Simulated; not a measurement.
# 1T-TaS2 monolayer in a perpendicular field, part 2 of 2

Wanted: the out-of-plane response of the 1T-TaS2 monolayer. A positive field points along +c.

Plane-wave DFT, PBE-D3(BJ), built-in PAW (set soft_1); PAW set soft_1.

So far. Step 2 (Relaxation): The lattice constant a goes from 3.340 to 3.346 Å.

**3. Single point, field 0**

A sawtooth potential applies the field, turning back in the middle of the vacuum. With the dipole correction the typed value is the field outside the slab. The induced dipole is small, so the SCF threshold is tight.

The cell differs from the one that the last finished run ended in (c 37.988 → 21.080 Å).

File input.yaml:

```yaml
crystal:
  lattice:
    - [3.3459082574, 0.0, 0.0]
    - [-1.6729541287, 2.8976415496, 0.0]
    - [0.0, 0.0, 21.0797328212]
  atoms:
    - { symbol: S, position: [0.6666666667, 0.3333333333, 0.4269503829] }
    - { symbol: Ta, position: [0.0, 0.0, 0.5] }
    - { symbol: S, position: [0.3333333333, 0.6666666667, 0.5730496171] }
kpoints:
  mp_grid: { grid: [18, 18, 1] }
  band_path:
    path: [[0, 0, 0], [0.5, 0, 0], [0.33333333, 0.33333333, 0], [0, 0, 0]]
    npoints: 16
hamiltonian:
  xc: pbe
  dispersion: d3bj
  pseudopotentials: { kind: paw, paw: { folder: soft_1 } }
scf:
  occupations: { method: fermi_dirac, width: 0.02585 }
  convergence: { dr2_threshold: 1.0e-10 }
efield:
  axis: 3
  dipole_correction: true
  ramp_position: 0.97
  ramp_width: 0.06
  amplitude: 0
output:
  dos: { projected: true, e_range: [-6, 5] }
  write_potential: true
  write_density: true
  volumetric_format: npy
  elf: true
```

Launch:

```bash
$ dft run input.yaml --threads 2 --pin off --max-ram 3072MiB --backend cpu --events-out ev --progress --plain --runs-dir out
```

Numbers of over 12 decimals in the logs are rounded to 6 here.

Output:

```text
[...]
Crystal: 3 atoms, lattice volume = 204.373 Å³
Basis set: ecut = 420 eV, 4043 PW (Γ)
Bands: 17, of which v1, the nominal top of the filled ones, is band 13 counted from 1 (12 counted from 0)
Symmetry: 6 space group operations
k-points: 37 of 324 (time reversal used)
[...]
SCF iter   1: F=—  HF=-11741.930753 eV  |F-HF|=—  |Δ(HF+E_count)|=         —  Δρ=2.70e-2  dr2=2.08e0  ethr=3.10e-3  p=0.000 e·Å  D=1.41e-14 V/Å  ΔV_dip=-0.00 eV  dr2_dipole=3.42e-8  V_vac-E_F(+/−)=5.93/5.93 eV  ⟨swp⟩=12.1  Hψ=5131  notcnv=0
efield: sawtooth ramp at fractional position 0.9700 (set: `efield.ramp_position`, or a place that a band, a saddle search or an elastic batch's reference lends), width 0.0600; the density the first Hamiltonian is built on has a dipole p = 0.000 e·Å; the dipole correction subtracts the counter field D = 1.41e-14 V/Å, which shifts the + side's vacuum level by -0.00 eV against the − side's; the planar-averaged density in the ramp window peaks in size at 8.5e-7 e/Å³
[...]
SCF iter   2: F=—  HF=-11741.524667 eV  |F-HF|=—  |Δ(HF+E_count)|=   4.06e-1  Δρ=1.61e-2  dr2=7.62e-1  ethr=3.10e-3  p=0.000 e·Å  D=2.72e-5 V/Å  ΔV_dip=-0.00 eV  dr2_dipole=4.39e-8  V_vac-E_F(+/−)=4.50/4.51 eV  ⟨swp⟩=3.9  Hψ=2035  notcnv=0  defer=3
[...]
SCF iter  10: F=-11741.331595 eV  HF=-11741.331595 eV  |F-HF|=5.46e-12  |Δ(HF+E_count)|=  1.18e-10  Δρ=5.56e-8  dr2=6.27e-12  ethr=1.00e-12  p=0.000 e·Å  D=9.42e-8 V/Å  ΔV_dip=-0.00 eV  dr2_dipole=4.20e-13  V_vac-E_F(+/−)=5.06/5.06 eV  ⟨swp⟩=5.3  Hψ=2117  notcnv=0
SCF 1 converged in 10 iterations: F = -11741.331595 eV  dr2 = 6.27e-12
[...]
NSCF: frozen V_eff on 49 k-points
efield: sawtooth ramp at fractional position 0.9700 (kept from the solve that this one continues, or follows in the run), width 0.0600; the density the first Hamiltonian is built on has a dipole p = 0.000 e·Å; the dipole correction subtracts the counter field D = 9.42e-8 V/Å, which shifts the + side's vacuum level by -0.00 eV against the − side's; the planar-averaged density in the ramp window peaks in size at 8.9e-7 e/Å³
[...]
SCF converged after 10 iterations
Free energy (F): -11741.331595 eV
[...]
Internal energy: -11741.329573 eV  (E = F + TS)
E sigma→0 (E₀):  -11741.330584 eV
Entropy (-TS):   -0.002022 eV (-0.674 meV/atom)
Fermi energy:    -0.680667 eV
Dipole field:    D = -0.000001 V/Å  (p = -0.000001 e·Å, saw-weighted, corrected)
Work function:   Φ+ = 5.0610 eV   Φ− = 5.0610 eV
Levels:          The Fermi level and band energies are counted from a zero that moves with the ramp; work functions are not
[...]
--- Band table (eV; the first three rows and the last of 37) ---
  k-point 0: bands = [... 9 lower, -3.3473, -1.3820, -1.3820, -0.5254, -0.5254, -0.3192, 3.3353, 3.3353]
  k-point 1: bands = [... 9 lower, -3.1930, -1.8127, -1.6057, -0.4763, -0.2899, -0.1515, 3.1555, 3.3188]
  k-point 2: bands = [... 9 lower, -2.9402, -2.6094, -1.9845, -0.5792, 0.1225, 0.1889, 2.8332, 3.2923]
  k-point 36: bands = [... 9 lower, -4.2955, -4.2955, -4.1344, 0.7942, 0.9623, 0.9623, 3.7449, 3.7449]
```

Run time: 12 s. Hardware: 2 threads of Arm Neoverse V1, shared host; peak memory 0.47 GiB.

The column dr2 measures how far the density is from self-consistency, as an energy; F and HF (Harris–Foulkes) agree once it is small.

Numbers from this step:

```
energy at zero smearing   : -11741.3306 eV
work function, upper face : 5.061 eV
dipole along the normal   : -8.67e-7 e·Å
```

Running mean over a fixed 2.8 Å (it still follows the layers) of the planar mean; the ramp of the sawtooth is left out. Table of electron's electrostatic potential energy less the Fermi level by z:

z (Å), electron's electrostatic potential energy less the Fermi level (eV) and a bar from the least value:
```
      3.0        5.1 ##############################
      3.5        5.1 ##############################
      4.0        5.1 ##############################
      4.5        5.1 ##############################
      5.0        5.1 ##############################
      5.5        5.1 ##############################
      6.0        5.0 ##############################
      6.5        4.9 ##############################
      7.0        4.3 ############################
      7.5        2.5 #########################
      8.0        0.1 ####################
      8.5       -2.1 ################
      9.0       -5.2 ##########
      9.5       -8.5 ###
     10.0      -10.0 
     10.5      -10.1 
     11.0      -10.1 
     11.5       -8.9 ##
     12.0       -5.7 #########
     12.5       -2.5 ###############
     13.0       -0.3 ####################
     13.5        2.1 ########################
     14.0        4.1 ############################
     14.5        4.9 ##############################
     15.0        5.0 ##############################
     15.5        5.1 ##############################
     16.0        5.1 ##############################
     16.5        5.1 ##############################
     17.0        5.1 ##############################
     17.5        5.1 ##############################
     18.0        5.1 ##############################
```

The density of states has structure finer than the step of the table below, so its rows give means over 0.2 eV, whole bins alone (the curve runs from -6 to 1.99 eV). Peaks (eV: height): -5.20: 5.71, -5.04: 6.41, -4.21: 6.07, -3.88: 11.2, -3.68: 7.55, -2.83: 11.0, 0.18: 3.21.

Density of states against energy, zero at the Fermi level; means over each step:

energy (eV), density of states (states/eV a cell) and a bar:
```
     -5.8        1.8 #######
     -5.6        1.5 ######
     -5.4        1.6 ######
     -5.2        3.4 ##############
     -5.0        4.9 #####################
     -4.8        1.3 ####
     -4.6        0.9 ###
     -4.4        2.7 ###########
     -4.2        4.6 ###################
     -4.0        1.5 #####
     -3.8        7.0 ##############################
     -3.6        3.8 ################
     -3.4        1.5 #####
     -3.2        1.5 ######
     -3.0        1.8 #######
     -2.8        4.2 ##################
     -2.6        2.1 ########
     -2.4        2.5 ##########
     -2.2        2.7 ###########
     -2.0        2.3 #########
     -1.8        0.9 ###
     -1.6        0.4 #
     -1.4        0.3 
     -1.2        0.3 
     -1.0        0.7 ##
     -0.8        0.9 ###
     -0.6        0.9 ###
     -0.4        1.0 ###
     -0.2        1.1 ####
      0.0        1.4 #####
      0.2        2.0 ########
      0.4        0.9 ###
      0.6        1.1 ###
      0.8        1.4 #####
      1.0        1.7 ######
      1.2        1.5 ######
      1.4        1.5 #####
      1.6        1.7 ######
      1.8        1.5 ######
```

Projected DOS per atom over height of the atomic layer and energy from the Fermi level. Layers: S Ta S from below.

Values in states/eV, 22 rows by 3 columns, each cell a mean:
```
0.18 1.12 0.18
0.23 1.07 0.23
0.30 1.08 0.30
0.23 0.80 0.23
0.17 0.85 0.17
0.23 1.14 0.23
0.16 0.65 0.16
0.16 0.53 0.16
0.13 0.23 0.13
0.13 0.09 0.13
0.48 0.17 0.48
1.15 0.31 1.15
0.96 0.28 0.96
1.23 0.37 1.23
0.56 0.35 0.56
1.35 1.43 1.35
1.25 1.11 1.25
1.07 1.00 1.07
0.43 0.37 0.43
1.57 1.10 1.57
0.52 0.55 0.52
0.55 0.61 0.55
```
Columns: height of the atomic layer (Å) from 9 to 12.1; rows upwards: energy from the Fermi level (eV) from -5.96 to 1.96.

The electronic bands at the labelled points (eV, zero at the Fermi level):

```csv
point,band 9,band 10,band 11,band 12,band 13,band 14,band 15,band 16
Γ,-3.79,-2.67,-0.70,-0.70,0.16,0.16,0.36,4.02
halfway,-4.11,-3.58,-2.14,-1.95,-0.52,1.64,1.68,3.56
M,-4.35,-3.85,-2.83,-1.92,-1.12,2.57,3.14,4.58
halfway,-4.19,-3.86,-3.50,-2.90,0.09,2.27,2.60,3.87
K,-5.26,-3.61,-3.61,-3.45,1.47,1.64,1.64,4.43
halfway,-4.52,-3.33,-3.17,-2.06,0.32,0.78,2.40,3.38
Γ,-3.79,-2.67,-0.70,-0.70,0.16,0.16,0.36,4.02
```

Electrostatic potential energy in the ca plane at fractional y = 0.000, with atoms of Ta within 0.2 Å of it. With pseudopotentials it is smooth inside the atoms' cores, unlike the true potential.

Ten even steps from '0' (-39 eV) to '9' (4 eV), each cell a mean:
```
99999999999999999999973000158999999999999999
99999999999999999999985201478999999999999999
99999999999999999999887655788899999999999999
99999999999999999998788888887889999999999999
99999999999999999998788888887789999999999999
99999999999999999998888777888899999999999999
99999999999999999999886423578999999999999999
99999999999999999999974000268999999999999999
99999999999999999999872000058999999999999999
```
Columns run along c (16.0 Å, from fractional 0.08 to 0.84 of the cell; values clipped at the 3rd and 97th percentile), rows up along a (3.3 Å). Atoms in or near the plane, at fractional coordinates: Ta at (0.50, 0.00).

ELF in the ca plane at fractional y = 0.000, with atoms of Ta within 0.2 Å of it. It is the smooth field of the valence electrons, not physical close to the nuclei.

Ten even steps from '0' (0.00) to '9' (0.78), each cell a mean:
```
00000000000000000001225957822210000000000000
00000000000000000124533788434431000000000000
00000000000000002468874232368875210000000000
00000000000000014799997423689998520000000000
00000000000000024799998534799998531000000000
00000000000000013579986322479986410000000000
00000000000000001246653465346653100000000000
00000000000000000012324889623210000000000000
00000000000000000001116815831100000000000000
```
Columns run along c (16.0 Å, from fractional 0.08 to 0.84 of the cell), rows up along a (3.3 Å). Atoms in or near the plane, at fractional coordinates: Ta at (0.50, 0.00).

Valence density in the ca plane at fractional y = 0.000, with atoms of Ta within 0.2 Å of it. It is the smooth field of the valence electrons, not physical close to the nuclei.

Values in e/Å³, 5 rows by 16 columns, each cell a mean:
```
0.0 0.0 0.0 0.0 0.0 0.0 0.0 0.2 2.5 2.4 0.2 0.0 0.0 0.0 0.0 0.0
0.0 0.0 0.0 0.0 0.0 0.0 0.1 0.3 0.5 0.4 0.3 0.1 0.0 0.0 0.0 0.0
0.0 0.0 0.0 0.0 0.0 0.0 0.1 0.5 0.3 0.3 0.5 0.1 0.0 0.0 0.0 0.0
0.0 0.0 0.0 0.0 0.0 0.0 0.1 0.3 0.8 0.8 0.3 0.1 0.0 0.0 0.0 0.0
0.0 0.0 0.0 0.0 0.0 0.0 0.0 0.2 2.9 2.9 0.2 0.0 0.0 0.0 0.0 0.0
```
Columns run along c (16.0 Å, from fractional 0.08 to 0.84 of the cell), rows up along a (3.3 Å). Atoms in or near the plane, at fractional coordinates: Ta at (0.50, 0.00).

The work function of the upper face is 5.06 eV.

**4. Atoms held, field 0.1 V/Å**

Changes to input.yaml since step 3:

```diff
@@ -24,7 +24,6 @@
   dipole_correction: true
-  ramp_position: 0.97
-  ramp_width: 0.06
-  amplitude: 0
+  ramp_position: 0.9407
+  ramp_width: 0.1186
+  amplitude: 0.1
 output:
-  dos: { projected: true, e_range: [-6, 5] }
   write_potential: true
@@ -32,2 +31 @@
   volumetric_format: npy
-  elf: true
```

Output:

```text
[...]
Crystal: 3 atoms, lattice volume = 204.373 Å³
Basis set: ecut = 420 eV, 4043 PW (Γ)
Bands: 17, of which v1, the nominal top of the filled ones, is band 13 counted from 1 (12 counted from 0)
Symmetry: 6 space group operations
k-points: 37 of 324 (time reversal used)
[...]
--- Band table (eV; the first three rows and the last of 37) ---
  k-point 0: bands = [... 9 lower, -3.3478, -1.3824, -1.3824, -0.5258, -0.5258, -0.3197, 3.3349, 3.3349]
  k-point 1: bands = [... 9 lower, -3.1935, -1.8130, -1.6060, -0.4767, -0.2902, -0.1520, 3.1538, 3.3184]
  k-point 2: bands = [... 9 lower, -2.9407, -2.6098, -1.9849, -0.5796, 0.1221, 0.1884, 2.8317, 3.2919]
  k-point 36: bands = [... 9 lower, -4.3081, -4.2837, -4.1347, 0.7939, 0.9613, 0.9624, 3.7377, 3.7512]
[key lines of the parts left out:]
SCF converged after 10 iterations
Free energy (F): -11741.332933 eV
Fermi energy:    -0.681050 eV
Dipole field:    D = 0.023694 V/Å  (p = 0.026761 e·Å, saw-weighted, corrected)
```

Wall time 12 s (2 threads); peak memory 0.44 GiB; 23 s of CPU time.

The dipole is 0.0268 e·Å.

**5. Atoms held, field -0.1 V/Å**

Changes to input.yaml since step 4:

```diff
@@ -26,3 +26,3 @@
   ramp_width: 0.1186
-  amplitude: 0.1
+  amplitude: -0.1
 output:
```

Output:

```text
[...]
Crystal: 3 atoms, lattice volume = 204.373 Å³
Basis set: ecut = 420 eV, 4043 PW (Γ)
Bands: 17, of which v1, the nominal top of the filled ones, is band 13 counted from 1 (12 counted from 0)
Symmetry: 6 space group operations
k-points: 37 of 324 (time reversal used)
[...]
--- Band table (eV; the first three rows and the last of 37) ---
  k-point 0: bands = [... 9 lower, -3.3478, -1.3824, -1.3824, -0.5258, -0.5258, -0.3197, 3.3349, 3.3349]
  k-point 1: bands = [... 9 lower, -3.1935, -1.8130, -1.6060, -0.4767, -0.2902, -0.1520, 3.1538, 3.3184]
  k-point 2: bands = [... 9 lower, -2.9407, -2.6098, -1.9849, -0.5796, 0.1221, 0.1884, 2.8317, 3.2919]
  k-point 36: bands = [... 9 lower, -4.3081, -4.2837, -4.1347, 0.7939, 0.9613, 0.9624, 3.7377, 3.7512]
[key lines of the parts left out:]
SCF converged after 10 iterations
Free energy (F): -11741.332933 eV
Fermi energy:    -0.681050 eV
Dipole field:    D = -0.023694 V/Å  (p = -0.026761 e·Å, saw-weighted, corrected)
```

Wall time 12 s (2 threads); peak memory 0.44 GiB.

The dipole is -0.0268 e·Å.

**6. Response, atoms held**

This step: plane-wave DFT, PBE-D3(BJ), built-in PAW (set soft_1); response to a field along the normal, atoms held; PAW set soft_1.

The dipoles give the slope, and the difference of two potentials shows where the field is screened.

This step gave:

| Quantity | Value |
| --- | --- |
| equivalent conductor thickness p/(ε₀AE) | 4.995 Å |
| distance between the outer atoms | 3.080 Å |

Table of dipole of the cell by applied field:

```csv
applied field (V/Å),dipole of the cell (e·Å)
-0.1000,-0.0268
0.0000,-8.7e-7
0.1000,0.0268
```

Local field over the applied field, running mean. From the potentials at -0.1 and 0.1 V/Å; running mean over 2.5 Å. The local field over applied field by z:

```csv
z (Å),local field over applied field
4.10,1.000
4.39,0.999
4.83,0.998
5.12,0.997
5.56,0.991
5.86,0.982
6.15,0.966
6.59,0.919
6.88,0.863
7.17,0.785
7.61,0.640
7.90,0.536
8.34,0.377
8.64,0.277
8.93,0.193
9.37,0.107
9.66,0.0774
9.95,0.0612
10.39,0.0472
10.69,0.0472
11.13,0.0612
11.42,0.0774
11.71,0.107
12.15,0.193
12.44,0.277
12.74,0.377
13.17,0.536
13.47,0.640
13.91,0.785
14.20,0.863
14.49,0.919
14.93,0.966
15.22,0.982
15.52,0.991
15.96,0.997
16.25,0.998
16.69,0.999
16.98,1.000
```

Electrons, planar mean, per unit field. The induced electron density by z:

```csv
z (Å),induced electron density (e/Å³ per V/Å)
4.10,1.2e-6
4.39,2.4e-6
4.83,6.9e-6
5.12,1.4e-5
5.56,3.9e-5
5.86,7.8e-5
6.15,1.5e-4
6.59,3.9e-4
6.88,7.1e-4
7.17,0.00125
7.61,0.00261
7.90,0.00357
8.34,0.00327
8.64,0.00164
8.93,7.3e-4
9.37,7.4e-4
9.66,-2.2e-5
9.95,-7.9e-4
10.39,-3.2e-4
10.69,3.2e-4
11.13,7.9e-4
11.42,2.3e-5
11.71,-7.4e-4
12.15,-7.3e-4
12.44,-0.00164
12.74,-0.00327
13.17,-0.00357
13.47,-0.00261
13.91,-0.00125
14.20,-7.1e-4
14.49,-3.9e-4
14.93,-1.5e-4
15.22,-7.8e-5
15.52,-3.9e-5
15.96,-1.4e-5
16.25,-6.9e-6
16.69,-2.4e-6
16.98,-1.2e-6
```

By hand: between -0.1 and 0.1 V/Å the dipole changes by 0.05352 e·Å, a slope of 0.2676 e·Å²/V. A perfect conductor of thickness t has p = ε₀AEt, so t = 180.95 × 0.2676 / 9.695 = 4.99 Å (e/ε₀ = 180.95 V·Å, A in Å²).

The induced dipole is that of a conductor 4.99 Å thick.

**7. Summary of results**

```json
{"gap without field": "none", "work function, upper face": "5.06 eV", "equivalent conductor thickness, atoms held": "4.99 Å"}
```

**Reading.** The induced dipole equals that of a perfect conductor 4.99 Å thick, while the outer atoms lie 3.08 Å apart. There is no gap over 0.03 eV, with or without the field. The first relaxation ran with spin and lost its moment, and the later runs have none; other magnetic states were not tried. Spin-orbit coupling is left out, which matters for the bands of elements this heavy.

[Logs are printed without paths, hosts, clocks, repeated set-up lines and the standing remarks that a program may print on its own settings, such as how far it seeks lower states.]

[Hosts, paths, dates, database ids (printed as entryN), source tags and the programs' standing remarks are cut or masked in the printed files.]

[Maps of the electrostatic potential energy from the program leave out the sawtooth potential of an applied field or a dipole correction, so their vacuum need not be flat; planar profiles and work functions include it.]
